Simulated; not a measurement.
# Charge state +1 of V_N-Be_Ga in GaN (F-43m)

How does the lattice of GaN (F-43m) respond to V_N-Be_Ga at charge +1, and which states lie at the filling edge? The model is a cell of 54 host atoms with 1 site emptied and Be put on another atom's site.

Program: an electronic-structure code. Level of theory: plane-wave PAW DFT, r2SCAN; relaxation of all atoms of a supercell at fixed charge in a uniform background; PAW set soft_1. Results are calculated unless marked as measured.

### 1. Set-up

The cell holds 53 atoms: 26 Ga, 26 N and 1 Be. Cell: a = 9.542 Å, b = 9.542 Å, c = 9.542 Å, α = 60.0°, β = 60.0°, γ = 60.0°. It derives from GaN (space group F-43m). Nearest the centre at fractional (0.375, 0.542, 0.375): Be32 at 0.97 Å, N33 at 2.45 Å, N16 at 2.45 Å, N31 at 2.45 Å, Ga44 at 2.45 Å, Ga28 at 2.45 Å, Ga27 at 2.45 Å, Ga34 at 3.33 Å. The cell carries charge +1.

Coordinates:

```xyz
53
Lattice="0.0000 6.7473 6.7473 6.7473 0.0000 6.7473 6.7473 6.7473 0.0000" Properties=species:S:1:pos:R:3 pbc="T T T"
Ga    0.0000    0.0000    0.0000
N     1.1245    1.1245    1.1245
Ga    2.2491    2.2491    0.0000
N     3.3736    3.3736    1.1245
Ga    4.4982    4.4982    0.0000
N     5.6227    5.6227    1.1245
Ga    2.2491    0.0000    2.2491
N     3.3736    1.1245    3.3736
Ga    4.4982    2.2491    2.2491
N     5.6227    3.3736    3.3736
Ga    6.7473    4.4982    2.2491
N     7.8718    5.6227    3.3736
Ga    4.4982    0.0000    4.4982
N     5.6227    1.1245    5.6227
Ga    6.7473    2.2491    4.4982
N     7.8718    3.3736    5.6227
Ga    8.9964    4.4982    4.4982
N    10.1209    5.6227    5.6227
Ga    0.0000    2.2491    2.2491
N     1.1245    3.3736    3.3736
Ga    2.2491    4.4982    2.2491
N     3.3736    5.6227    3.3736
Ga    4.4982    6.7473    2.2491
N     5.6227    7.8718    3.3736
Ga    2.2491    2.2491    4.4982
N     3.3736    3.3736    5.6227
Ga    4.4982    4.4982    4.4982
Ga    6.7473    6.7473    4.4982
N     7.8718    7.8718    5.6227
Ga    4.4982    2.2491    6.7473
N     5.6227    3.3736    7.8718
Be    6.7473    4.4982    6.7473
N     7.8718    5.6227    7.8718
Ga    8.9964    6.7473    6.7473
N    10.1209    7.8718    7.8718
Ga    0.0000    4.4982    4.4982
N     1.1245    5.6227    5.6227
Ga    2.2491    6.7473    4.4982
N     3.3736    7.8718    5.6227
Ga    4.4982    8.9964    4.4982
N     5.6227   10.1209    5.6227
Ga    2.2491    4.4982    6.7473
N     3.3736    5.6227    7.8718
Ga    4.4982    6.7473    6.7473
N     5.6227    7.8718    7.8718
Ga    6.7473    8.9964    6.7473
N     7.8718   10.1209    7.8718
Ga    4.4982    4.4982    8.9964
N     5.6227    5.6227   10.1209
Ga    6.7473    6.7473    8.9964
N     7.8718    7.8718   10.1209
Ga    8.9964    8.9964    8.9964
N    10.1209   10.1209   10.1209
```

Known beforehand: the electronic dielectric constant, 6.00, and the static one, 10.56, computed on the host (DFPT, PBEsol, on the r2SCAN cell), and a cell off the functional's own equilibrium shifts the ionic part.

The cell's shortest repeat is 9.5 Å.

The run is spin-polarised, with the moment locked to 1 μB.

### 2. Relaxing the atoms, r2SCAN

Random displacements of about 0.05 Å break the site symmetry at the start, so that the relaxation can reach a distorted minimum if there is one. Forces are taken on a 2×2×2 shifted mesh. The cell holds 1 electron fewer than the neutral one, with a uniform background that keeps it neutral on the whole. The electron count is odd, so at least one spin is unpaired; this run locks the moment at 1 μB.

File qp1_M1.relax/input.yaml:

```yaml
crystal:
  lattice:
    - [0.0, 2.24909694, 2.24909694]
    - [2.24909694, 0.0, 2.24909694]
    - [2.24909694, 2.24909694, 0.0]
  atoms:
    - { symbol: Ga, position: [0.0, 0.0, 0.0] }
    - { symbol: "N", position: [0.25, 0.25, 0.25] }
  supercell: [3, 3, 3]
  defects: [{ vacancy: 27 }, { substitution: { at: 32, symbol: Be } }]
total_charge: 1
basis:
  ecutwfc: 500
  xc_grid: 2
hamiltonian:
  xc: r2scan
  pseudopotentials: { kind: paw, paw: { folder: soft_1 } }
kpoints:
  mp_grid: { grid: [2, 2, 2], shift: [0.5, 0.5, 0.5] }
magnetization:
  spin_polarized: true
  initial_magnetization: 1
  spin_locking: { lock_magnetization: hard }
scf:
  occupations: { method: fixed }
  max_iter: 100
output:
  forces: true
  charged_corrections:
    epsilon: 6.0
    static_epsilon: 10.56
    defect_position: [0.375, 0.541667, 0.375]
relax:
  f_tol: 0.02
  max_steps: 60
  random_displacement: { amplitude: 0.05, seed: 8910 }
checkpoint:
  write: "../qp1_M1.relax.run"
  compress: false
  write_wavefunctions: false
  write_every: 100000
```

Started as:

```console
> dft run input.yaml --threads 8 --pin off --max-ram 18841MiB --backend cpu --events-out ev --progress --plain --runs-dir out
```

Numbers of over 12 decimals in the logs are rounded to 6 here.

The program printed:

```text
[... repeated set-up lines and file paths are left out, and long positions are rounded to six places ...]
Warning: This run holds its total moment fixed (magnetization.spin_locking.lock_magnetization: hard) and mixes its density by anderson or broyden (scf.mixing.algorithm, typed or taken by auto). [...]
Engine: dft, aarch64-unknown-linux-gnu
Pseudopotentials: kind: paw
Pseudopotential: Ga, paw, valence charge 13, recommended cutoff 500 eV (meta_gga), soft_1/Ga.paw
Pseudopotential: N, paw, valence charge 5, recommended cutoff 500 eV (meta_gga), soft_1/N.paw
Pseudopotential: Be, paw, valence charge 2, recommended cutoff 500 eV (meta_gga), soft_1/Be.paw
Functional definition: r2SCAN
  parameter k0 = 0.174
  parameter k1 = 0.065
  parameter a1 = 4.9479
  exchange = r2scan_x(k0 = k0, k1 = k1, a1 = a1)
  correlation = r2scan_c
Crystal: 53 atoms, lattice volume = 614.353 Å³
Basis set: ecut = 500 eV, 15593 PW (Γ), exchange–correlation on 144×144×144 points (8 copies of the dense FFT grid, shifted against one another)
Bands: 288, of which v1, the nominal top of the filled ones, is band 235 counted from 1 (234 counted from 0)
Symmetry: 1 space group operations
k-points: 4 of 8 (time reversal used)
Non-local potential: Ga, projectors of the file, l = 0: 2, l = 1: 2, l = 2: 3, l = 3: 1
Non-local potential: N, projectors of the file, l = 0: 2, l = 1: 2, l = 2: 1
Non-local potential: Be, projectors of the file, l = 0: 2, l = 1: 2, l = 2: 1
PAW form: soft (Blöchl's): semilocal exchange-correlation on the pseudo side does not see the compensation charge
PAW frozen core: Ga, regenerated for the run's functional (the file was generated under x = pbe(κ = 0.804, μ = 0.219515), c = pbe(β = 0.066725))
PAW frozen core: N, regenerated for the run's functional (the file was generated under x = pbe(κ = 0.804, μ = 0.219515), c = pbe(β = 0.066725))
PAW frozen core: Be, regenerated for the run's functional (the file was generated under x = pbe(κ = 0.804, μ = 0.219515), c = pbe(β = 0.066725))
PAW one-centre angular grid: Ga, 590 points (default); XC on 160 Gauss nodes
PAW one-centre angular grid: N, 302 points (default); XC on 160 Gauss nodes
PAW one-centre angular grid: Be, 302 points (default); XC on 224 Gauss nodes
Initial density: superposition of atomic densities (chi_scale 0.1, normalization cell, long waves kept (reshape's long-wave potential 0.19 eV rms))
Starting moments: Σ|m| = 1 μB on 53 of 53 sites
Initial wavefunctions: pseudopotential atomic-orbital guess
Functional: x = r2scan, c = r2scan; τ floored in thin density (d = 2e-4 eV/Å³)
SCF iter   1: F=—  HF=-108699.456621 eV  |F-HF|=—  |Δ(HF+E_count)|=         —  Δρ=6.12e-2 (↑5.87e-2 ↓6.12e-2)  dr2=7.00e1  dr2_τ=1.82e0  dr2_m=5.63e-2  M=1.000 μB ∫|m|=1.054 μB  β_m=1.20  ethr=3.10e-3  ⟨swp⟩=4.0  Hψ=6092  notcnv=0  defer=400
preconditioner: auto → Resta (q_TF=auto, 2.608 Å⁻¹)  ε∞=4.3  [insulator: Δε(μ)=0.467 eV  Ē_g=17.815 eV  n_scr=168 (ndim 8)  ℏωp=32.4 eV  f_vac=0.000  ε∞_Penn≈4.3]
spin=Collinear: Resta preconditioning applied to the charge; magnetization (m = ρ↑ − ρ↓) channel mixes plain (no charge-response kernel on spin).
SCF iter   2: F=—  HF=-108687.418559 eV  |F-HF|=—  |Δ(HF+E_count)|=    1.20e1  Δρ=3.81e-2 (↑3.81e-2 ↓3.75e-2)  dr2=2.47e1  dr2_τ=9.91e-2  dr2_m=1.60e-3  M=1.000 μB ∫|m|=1.129 μB  β_m=1.20  ethr=3.10e-3  ⟨swp⟩=2.2  Hψ=4364  notcnv=0  defer=397  κ⁻¹=1.0e0(r=1)
SCF iter   3: F=—  HF=-108684.968124 eV  |F-HF|=—  |Δ(HF+E_count)|=    2.45e0  Δρ=1.72e-2 (↑1.66e-2 ↓1.72e-2)  dr2=3.80e0  dr2_τ=2.36e-2  dr2_m=1.07e-2  M=1.000 μB ∫|m|=1.123 μB  β_m=1.20  ethr=3.10e-3  ⟨swp⟩=2.2  Hψ=3527  notcnv=0  defer=403  κ⁻¹=7.5e-2(r=2)
SCF iter   4: F=—  HF=-108684.852690 eV  |F-HF|=—  |Δ(HF+E_count)|=   1.15e-1  Δρ=9.89e-3 (↑9.69e-3 ↓9.89e-3)  dr2=1.52e0  dr2_τ=1.16e-2  dr2_m=4.43e-3  M=1.000 μB ∫|m|=1.143 μB  β_m=1.20  ethr=8.10e-4  ⟨swp⟩=2.0  Hψ=2313  notcnv=0  defer=412  κ⁻¹=1.0e-2(r=3)
SCF iter   5: F=—  HF=-108684.713389 eV  |F-HF|=—  |Δ(HF+E_count)|=   1.39e-1  Δρ=2.82e-3 (↑2.82e-3 ↓2.76e-3)  dr2=1.58e-1  dr2_τ=2.07e-3  dr2_m=1.20e-2  M=1.000 μB ∫|m|=1.216 μB  β_m=1.20  ethr=3.24e-4  ⟨swp⟩=2.8  Hψ=3103  notcnv=0  defer=412  κ⁻¹=2.6e-3(r=4)
SCF iter   6: F=—  HF=-108684.765281 eV  |F-HF|=—  |Δ(HF+E_count)|=   5.19e-2  Δρ=2.03e-3 (↑1.87e-3 ↓2.03e-3)  dr2=5.92e-2  dr2_τ=4.09e-4  dr2_m=8.26e-4  M=1.000 μB ∫|m|=1.190 μB  β_m=1.20  ethr=3.37e-5  ⟨swp⟩=3.0  Hψ=3958  notcnv=0  defer=412  κ⁻¹=1.0e-3(r=5)
SCF iter   7: F=—  HF=-108684.787430 eV  |F-HF|=—  |Δ(HF+E_count)|=   2.21e-2  Δρ=1.34e-3 (↑1.34e-3 ↓1.25e-3)  dr2=2.01e-2  dr2_τ=1.08e-4  dr2_m=2.39e-4  M=1.000 μB ∫|m|=1.170 μB  β_m=1.20  ethr=1.26e-5  ⟨swp⟩=2.2  Hψ=3728  notcnv=0  defer=412  κ⁻¹=2.5e-4(r=6)
SCF iter   8: F=—  HF=-108684.795859 eV  |F-HF|=—  |Δ(HF+E_count)|=   8.43e-3  Δρ=7.99e-4 (↑7.67e-4 ↓7.99e-4)  dr2=6.87e-3  dr2_τ=4.16e-5  dr2_m=4.52e-5  M=1.000 μB ∫|m|=1.165 μB  β_m=1.20  ethr=4.29e-6  ⟨swp⟩=2.9  Hψ=3519  notcnv=0  defer=412  κ⁻¹=8.3e-5(r=7)
SCF iter   9: F=—  HF=-108684.798426 eV  |F-HF|=—  |Δ(HF+E_count)|=   2.57e-3  Δρ=2.36e-4 (↑1.90e-4 ↓2.36e-4)  dr2=7.79e-4  dr2_τ=7.51e-6  dr2_m=4.87e-5  M=1.000 μB ∫|m|=1.163 μB  β_m=1.20  ethr=1.47e-6  ⟨swp⟩=2.0  Hψ=3764  notcnv=0  defer=412  κ⁻¹=1.8e-5(r=8)
SCF iter  10: F=—  HF=-108684.798509 eV  |F-HF|=—  |Δ(HF+E_count)|=   8.35e-5  Δρ=1.43e-4 (↑8.90e-5 ↓1.43e-4)  dr2=3.03e-4  dr2_τ=2.69e-6  dr2_m=2.09e-5  M=1.000 μB ∫|m|=1.164 μB  β_m=1.20  ethr=1.66e-7  ⟨swp⟩=2.0  Hψ=3608  notcnv=0  defer=412  κ⁻¹=1.1e-5(r=8)
SCF iter  11: F=—  HF=-108684.798640 eV  |F-HF|=—  |Δ(HF+E_count)|=   1.31e-4  Δρ=8.21e-5 (↑6.01e-5 ↓8.21e-5)  dr2=8.83e-5  dr2_τ=8.40e-7  dr2_m=4.92e-6  M=1.000 μB ∫|m|=1.165 μB  β_m=1.20  ethr=6.46e-8  ⟨swp⟩=2.0  Hψ=3604  notcnv=0  defer=412  κ⁻¹=1.4e-5(r=8)
SCF iter  12: F=—  HF=-108684.798734 eV  |F-HF|=—  |Δ(HF+E_count)|=   9.36e-5  Δρ=3.55e-5 (↑3.53e-5 ↓3.55e-5)  dr2=1.34e-5  dr2_τ=1.24e-7  dr2_m=1.06e-7  M=1.000 μB ∫|m|=1.166 μB  β_m=1.20  ethr=1.88e-8  ⟨swp⟩=2.0  Hψ=3634  notcnv=0  defer=412  κ⁻¹=6.0e-6(r=8)
SCF iter  13: F=-108684.798773 eV  HF=-108684.798762 eV  |F-HF|=1.13e-5  |Δ(HF+E_count)|=   2.76e-5  Δρ=2.15e-5 (↑2.14e-5 ↓2.15e-5)  dr2=4.63e-6  dr2_τ=3.42e-8  dr2_m=2.39e-8  M=1.000 μB ∫|m|=1.166 μB  ethr=2.13e-9  ⟨swp⟩=3.0  Hψ=6088  notcnv=0
SCF 1 converged in 13 iterations: F = -108684.798773 eV  dr2 = 4.63e-6
  greatest PAW one-centre occupation: 0.994 electrons in one spin orbital (limit 2), on the Ga atom at site 49 (counted from 0), in its partial waves of l = 2
[...]
SCF iter   3: F=—  HF=-108687.934413 eV  |F-HF|=—  |Δ(HF+E_count)|=   1.33e-5  Δρ=6.28e-5 (↑6.13e-5 ↓6.28e-5)  dr2=3.47e-5  dr2_τ=1.07e-7  dr2_m=4.45e-8  M=1.000 μB ∫|m|=1.077 μB  β_m=1.20  ethr=2.28e-8  ⟨swp⟩=2.0  Hψ=2909  notcnv=0  defer=390  κ⁻¹=1.2e-1(r=2)
SCF iter   4: F=—  HF=-108687.934375 eV  |F-HF|=—  |Δ(HF+E_count)|=   3.84e-5  Δρ=9.80e-6 (↑9.80e-6 ↓9.57e-6)  dr2=2.98e-6  dr2_τ=1.07e-8  dr2_m=1.12e-8  M=1.000 μB ∫|m|=1.077 μB  β_m=1.20  ethr=7.40e-9  ⟨swp⟩=2.0  Hψ=3738  notcnv=0  defer=390  κ⁻¹=6.1e-3(r=3)
SCF iter   5: F=—  HF=-108687.934376 eV  |F-HF|=—  |Δ(HF+E_count)|=   1.43e-6  Δρ=6.31e-6 (↑6.31e-6 ↓6.13e-6)  dr2=1.32e-6  dr2_τ=3.56e-9  dr2_m=4.55e-9  M=1.000 μB ∫|m|=1.077 μB  β_m=1.20  ethr=6.35e-10  ⟨swp⟩=2.0  Hψ=3580  notcnv=0  defer=390  κ⁻¹=2.4e-3(r=4)
SCF iter   6: F=—  HF=-108687.934377 eV  |F-HF|=—  |Δ(HF+E_count)|=   5.59e-7  Δρ=3.73e-6 (↑3.37e-6 ↓3.73e-6)  dr2=3.38e-7  dr2_τ=1.10e-9  dr2_m=4.10e-9  M=1.000 μB ∫|m|=1.077 μB  β_m=1.20  ethr=2.81e-10  ⟨swp⟩=2.0  Hψ=3582  notcnv=0  defer=390  κ⁻¹=5.2e-4(r=5)
SCF iter   7: F=—  HF=-108687.934377 eV  |F-HF|=—  |Δ(HF+E_count)|=   1.75e-8  Δρ=1.17e-6 (↑1.17e-6 ↓1.15e-6)  dr2=3.49e-8  dr2_τ=1.45e-10  dr2_m=1.08e-9  M=1.000 μB ∫|m|=1.077 μB  β_m=1.20  ethr=2.13e-11  ⟨swp⟩=3.0  Hψ=6088  notcnv=0  κ⁻¹=1.9e-4(r=6)
SCF iter   8: F=-108687.934377 eV  HF=-108687.934377 eV  |F-HF|=2.50e-8  |Δ(HF+E_count)|=   5.57e-9  Δρ=6.64e-7 (↑6.59e-7 ↓6.64e-7)  dr2=1.09e-8  dr2_τ=3.95e-11  dr2_m=4.72e-11  M=1.000 μB ∫|m|=1.077 μB  ethr=7.44e-12  ⟨swp⟩=3.0  Hψ=5148  notcnv=0
SCF 6 converged in 8 iterations: F = -108687.934377 eV  dr2 = 1.09e-8
relax step   6: F+E_penalty+E_count = -108687.93437678 eV  Δ(F+E_penalty+E_count) = -1.916e-4 eV  max|allowed force component| = 8.455e-3 eV/Å  Δτ_max = 0.0042 Å  (8 SCF iters, accepted)
NSCF: frozen V_eff on 4 k-points
the band table was solved once a step of the walk had ended and its energy, with any forces and stress, was formed, with the checks that follow a solve (9176 applications of the Hamiltonian). They found nothing against the state; [...]
iter 1 solved again at ethr=2.33e-12 eV; its pass at ethr=3.10e-3 eV (dr2=1.09e-8 eV) is discarded
SCF iter   1: F=—  HF=-108687.934377 eV  |F-HF|=—  |Δ(HF+E_count)|=         —  Δρ=6.65e-7 (↑6.60e-7 ↓6.65e-7)  dr2=1.09e-8  dr2_τ=3.95e-11  dr2_m=4.78e-11  M=1.000 μB ∫|m|=1.077 μB  β_m=1.20  ethr=2.33e-12  ⟨swp⟩=2.9  Hψ=8320  notcnv=0
SCF iter   2: F=-108687.934377 eV  HF=-108687.934377 eV  |F-HF|=1.35e-8  |Δ(HF+E_count)|=   1.46e-8  Δρ=5.26e-7 (↑5.14e-7 ↓5.26e-7)  dr2=6.79e-9  dr2_τ=2.13e-11  dr2_m=4.84e-12  M=1.000 μB ∫|m|=1.077 μB  ethr=2.32e-12  ⟨swp⟩=2.5  Hψ=4216  notcnv=0
SCF 7 converged in 2 iterations: F = -108687.934377 eV  dr2 = 6.79e-9
NSCF: frozen V_eff on 4 k-points
the band table was solved once a step of the walk had ended and its energy, with any forces and stress, was formed, with the checks that follow a solve (6934 applications of the Hamiltonian). They found nothing against the state; [...]
SCF converged after 2 iterations
Stability not checked: this state was not tested for a lower state beside it, because the mixer in use, unlike msr1, does not test its closes by its own steps (another_mixer; see scf.mixing.algorithm and scf.lower_state_search)
Magnetization: 1.0000 μB (235.0000 up, 234.0000 down)
Absolute magnetization: 1.0846 μB (∫|ρ↑−ρ↓|, with the PAW one-centre terms)
Spin contamination: 0.0030 ħ² per cell (⟨S²⟩ above its minimum at these occupations)
Per-site moments (μB) at R_I (Å): [(-1.5925153785767873e-5, 0.801041), (0.00128009, 0.800217), (0.00217387, 0.804314), [... 50 left out ...]
Free energy (F): -108687.934377 eV
Harris-Foulkes:  -108687.934377 eV  (|F-HF|=1.35e-8)
Internal energy: -108687.934377 eV  (E = F + TS)
E sigma→0 (E₀):  -108687.934377 eV
Fermi energy:    9.491070 (↑ 9.491070, ↓ 8.943861) eV
--- Per-component energies (eV) ---
  E_band       = -569.827265
  E_kinetic    = 6249.517538
  E_local      = -38696.960521  (includes V_loc(G=0)·N_el)
  E_nonlocal   = -1380.968979
  E_hartree    = 24223.125195
  E_xc         = -3017.820782
  E_vxc        = -3643.732474  (∫ρ·V_xc dr)
  E_paw        = -55728.933510  (= ΣΔE_a)
  E_vpaw       = -11742.864319  (= ΣTr[D̂ρ^β])
  E_aug_tail   = 0.000489  (compensation charges beyond the density's cutoff)
  E_vtau       = 198.932239  (kinetic-family band-sum trace: ∫τ·v_τ [+ j·A + Jᵃ·Aᵃ] dr)
  E_ewald      = -40318.133397
  E_core_change = -17.760411  (= ΣΔE_core)
  E_smearing   = -0.000000  (= −TS)
  E_closure    = -0.000000  (closes the sum)
  E_deformation_potential = 17.641276  (in the stress; not in F)
  Σ components = -108687.934377   (vs F -108687.934377, Δ=0.00e0)
--- Forces (eV/Å), atoms counted from 1 ---
  atom   1  Ga     0.00096139     0.00461934    -0.00168953
  atom   2  N      0.00168791    -0.00203437     0.00220816
  [... 13 atoms left out ...]
  atom  16  N      0.00021817     0.00270663    -0.00102241
  [... 10 atoms left out ...]
  atom  27  Ga     0.00116649    -0.00095903     0.00533278
  atom  28  Ga     0.00291976     0.00077593    -0.00573356
  [... 2 atoms left out ...]
  atom  31  N     -0.00438114     0.00068292     0.00260924
  atom  32  Be     0.00467142    -0.00844852     0.00221090
  atom  33  N     -0.00044852     0.00276274     0.00013183
  atom  34  Ga     0.00280953     0.00258712     0.00066164
  [... 9 atoms left out ...]
  atom  44  Ga    -0.00072306    -0.00795279    -0.00400084
  [... 3 atoms left out ...]
  atom  48  Ga    -0.00511074    -0.00393868    -0.00117819
  [... 1 atom left out ...]
  atom  50  Ga    -0.00076669     0.00269130     0.00301473
  [... 3 atoms left out ...]
  max |Σ_I F_I| component: 2.09e-3 eV/Å
--- Charged-cell corrections in eV (Makov–Payne, q = +1.000 e, ε = 10.560) ---
  F (periodic)     = -108687.934377  (uncorrected; the corrections below are reported, never added to it)
  E_corr1          = +0.231646  (monopole, q²α_M/2εL)
  F Makov-Payne    = -108687.702731  (F + E_corr1; no measured alignment; for a localised charge, not one spread in a band: unchecked)
  no potential alignment in this run, which stands beside a crystal: run the host's input off dft write-host-input, and read the two finished runs by dft place-levels (neither reads a slab, a wire or a sheet, whose cell leaves a vacuum)
--- Band table (eV; the first three rows and the last of 8) ---
  k-point 0 ↑: bands = ["-7.6188", "-7.2075", "-7.0884", "-7.0601", [... 280 left out ...] "18.3826", "18.5837", "18.7110", "19.1081"]
  k-point 1 ↑: bands = ["-7.4530", "-7.3097", "-7.2085", "-7.0640", [... 280 left out ...] "18.2162", "18.4458", "18.7068", "18.8184"]
  [... further k-points left out ...]
--- Relaxed structure (6 steps of the walk, 6 accepted, 0 SCFs on fresh bases) ---
  F+E_penalty+E_count = -108687.93437678 eV   max|allowed force component| = 8.455e-3 eV/Å
  atoms:
    - { symbol: Ga, position: [-0.000664, 5.749155473883062e-5, 0.000394] }
    - { symbol: N, position: [0.081902, 0.085564, 0.082971] }
    [... 13 atoms left out ...]
    - { symbol: N, position: [0.099691, 0.746777, 0.410350] }
    [... 10 atoms left out ...]
    - { symbol: Ga, position: [0.328246, 0.323237, 0.329439] }
    - { symbol: Ga, position: [0.328259, 0.323270, 0.686283] }
    [... 2 atoms left out ...]
    - { symbol: N, position: [0.409237, 0.746791, 0.100799] }
    - { symbol: Be, position: [0.314373, 0.721813, 0.315440] }
    - { symbol: N, position: [0.409226, 0.746734, 0.410322] }
    - { symbol: Ga, position: [0.331432, 0.669354, 0.661149] }
    [... 9 atoms left out ...]
    - { symbol: Ga, position: [0.685659, 0.323129, 0.329237] }
    [... 3 atoms left out ...]
    - { symbol: Ga, position: [0.660077, 0.669365, 0.005213] }
    [... 1 atom left out ...]
    - { symbol: Ga, position: [0.660050, 0.669387, 0.332521] }
    [... 3 atoms left out ...]
```

Elapsed: 12 min, on 8 threads of Arm Neoverse N1, shared host; peak memory 8.4 GiB.

Step by step:

| step | energy less that of the first step (eV) | largest force component (eV/Å) |
| --- | --- | --- |
| 1 | 0.0000 | 2.0677 |
| 2 | -1.9391 | 1.6430 |
| 3 | -3.0620 | 0.4858 |
| 4 | -3.1322 | 0.0802 |
| 5 | -3.1354 | 0.0234 |
| 6 | -3.1356 | 0.0085 |

The atoms that moved most (Å, from the sites as typed, ahead of the random displacement, the mean shift of all atoms taken out):

```csv
atom,dx,dy,dz,length
Be32,0.248,-0.248,0.248,0.430
Ga44,-0.100,0.101,0.063,0.155
Ga28,0.061,0.098,-0.098,0.152
Ga27,-0.098,-0.060,-0.099,0.151
N33,-0.068,-0.093,-0.068,0.134
N31,0.093,0.068,-0.068,0.134
N16,-0.068,0.068,0.092,0.133
Ga50,0.009,-0.050,-0.022,0.056
```

The largest force component ends at 0.0085 eV/Å, within the tolerance of 0.02 eV/Å. The energy fell by 3.14 eV, counted from the randomly displaced start.

The atoms nearest to the centre after the run:

| atom | distance (Å) |
| --- | --- |
| Be32 | 1.404 |
| N31 | 2.334 |
| N33 | 2.336 |
| N16 | 2.341 |
| Ga44 | 2.600 |
| Ga27 | 2.600 |
| Ga28 | 2.604 |
| Ga48 | 3.279 |
| Ga50 | 3.281 |
| Ga30 | 3.282 |
| Ga34 | 3.286 |
| Ga15 | 3.287 |
| Ga17 | 3.289 |
| N43 | 3.302 |
| N26 | 3.305 |
| N45 | 3.305 |

### 3. What came out

| Item | Value |
| --- | --- |
| charge | +1 |
| total moment | 1.00 μB, locked in the input |
| energy gained in the first finished relaxation of this state as set up | 3.14 eV, from the randomly displaced start |
| largest displacement from the ideal sites | 0.43 Å |
| atoms nearest to the centre | Be 1.40, N 2.33, N 2.34, N 2.34, Ga 2.60, Ga 2.60, Ga 2.60 Å |

What this shows: At charge +1 the cell relaxes by 3.14 eV from its start (a figure that depends in part on that start) in its first finished relaxation; after the last one (r2SCAN) atoms stand up to 0.43 Å from the ideal sites. The energy fell by 3.136 eV from the randomly displaced start; against the sites as typed, Be32 ends farthest off, by 0.43 Å, once the mean shift is taken out. The character of the states at the filling edge was not obtained, because no run with that analysis finished for this charge. Limits: r2SCAN makes the gap too small and tends to spread out bound carriers.

[Logs are printed without paths, hosts, clocks, repeated set-up lines and the standing remarks that a program may print on its own settings, such as how far it seeks lower states.]

[Hosts, paths, dates, database ids (printed as entryN), source tags and the programs' standing remarks are cut or masked in the printed files.]

[A defect's name tells the site on which it was built; relaxed atoms can leave that site.]

[For some hosts the program warned that the k-mesh of the response run may be too coarse for force constants and the static dielectric constant; such warnings are not shown here.]
